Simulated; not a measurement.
```cif
data_p
_symmetry_space_group_name_H-M 'P 1'
_symmetry_Int_Tables_number 1
_cell_length_a 4.4410
_cell_length_b 3.2956
_cell_length_c 34.3231
_cell_angle_alpha 90.000
_cell_angle_beta 90.000
_cell_angle_gamma 90.000
_cell_volume 502.35
loop_
_atom_site_label
_atom_site_type_symbol
_atom_site_fract_x
_atom_site_fract_y
_atom_site_fract_z
_atom_site_occupancy
P1 P 0.08254 0.00000 0.46907 1
P2 P 0.41747 0.50000 0.46907 1
P3 P 0.91746 0.00000 0.53093 1
P4 P 0.58253 0.50000 0.53093 1
_calc_subject 'The black phosphorene monolayer between two gates'
_calc_method 'plane-wave DFT, PBE-D3(BJ), built-in PAW (set soft_1); PAW set soft_1 (and 2 further levels or steps)'
_calc_program 'unnamed code'
_calc_settings_of_one_run 'cutoff 420 eV, 32×44×1 k-mesh, Fermi-Dirac occupations, smearing width 0.02585 eV, 1 layers, stack black phosphorene monolayer, gates two, alike, added electrons 0, PAW set soft 1, distance from the layer to a gate 5 Å'
_calc_cost '12 runs, 11 min in all on 4 threads of AMD EPYC 9R14 (Zen 4), shared host (the runs of this entry)'
_calc_notes 'The program’s warnings: structure snapped to symmetry.'
_calc_gap_with_uncharged_gates '0.750 eV'
_calc_gate_voltage_at_10x1e13_holes_per_cm2 '-4.07 V'
_calc_fermi_level_shift_at_10x1e13_holes_per_cm2 '-0.74 eV'
_calc_gate_voltage_at_10x1e13_electrons_per_cm2 '+3.85 V'
_calc_fermi_level_shift_at_10x1e13_electrons_per_cm2 '+0.69 eV'
_calc_total_capacitance_near_8x1e13_holes_per_cm2 '4.36 µF/cm²'
_calc_mean_quantum_capacitance_near_8x1e13_holes_per_cm2 '51 µF/cm²'
```

```cif
data_zrs2
_symmetry_space_group_name_H-M 'P 1'
_symmetry_Int_Tables_number 1
_cell_length_a 3.6484
_cell_length_b 3.6484
_cell_length_c 36.1176
_cell_angle_alpha 90.000
_cell_angle_beta 90.000
_cell_angle_gamma 120.000
_cell_volume 416.35
loop_
_atom_site_label
_atom_site_type_symbol
_atom_site_fract_x
_atom_site_fract_y
_atom_site_fract_z
_atom_site_occupancy
S1 S 0.66667 0.33333 0.45961 1
Zr2 Zr 0.00000 0.00000 0.50000 1
S3 S 0.33333 0.66667 0.54039 1
_calc_subject 'The 1T-ZrS2 monolayer under a gate'
_calc_method 'plane-wave DFT, PBE-D3(BJ), built-in PAW (set soft_1); PAW set soft_1 (and 3 further levels or steps)'
_calc_program 'unnamed code'
_calc_settings_of_one_run 'cutoff 420 eV, 48×48×1 k-mesh, Fermi-Dirac occupations, smearing width 0.02585 eV, 1 layers, stack 1T-ZrS2 monolayer, gates one, above, added electrons 0, PAW set soft 1, distance from the layer to a gate 5 Å'
_calc_cost '12 runs, 6.2 min in all on 4 threads of AMD EPYC 9R14 (Zen 4), shared host (the runs of this entry)'
_calc_notes 'The program’s warnings: xc potential rough in thin density. Spin-orbit coupling is left out.'
_calc_gap_with_uncharged_gates '1.10 eV'
_calc_gate_voltage_at_10x1e13_holes_per_cm2 '-8.32 V'
_calc_fermi_level_shift_at_10x1e13_holes_per_cm2 '-0.84 eV'
_calc_gate_voltage_at_10x1e13_electrons_per_cm2 '+7.87 V'
_calc_fermi_level_shift_at_10x1e13_electrons_per_cm2 '+0.66 eV'
_calc_total_capacitance_near_8x1e13_holes_per_cm2 '2.07 µF/cm²'
_calc_mean_quantum_capacitance_near_8x1e13_holes_per_cm2 '78 µF/cm²'
```

[Logs are printed without paths, hosts, clocks, repeated set-up lines and the standing remarks that a program may print on its own settings, such as how far it seeks lower states.]

[Hosts, paths, dates, database ids (printed as entryN), source tags and the programs' standing remarks are cut or masked in the printed files.]

[Maps of the electrostatic potential energy from the program leave out the sawtooth potential of an applied field or a dipole correction, so their vacuum need not be flat; planar profiles and work functions include it.]
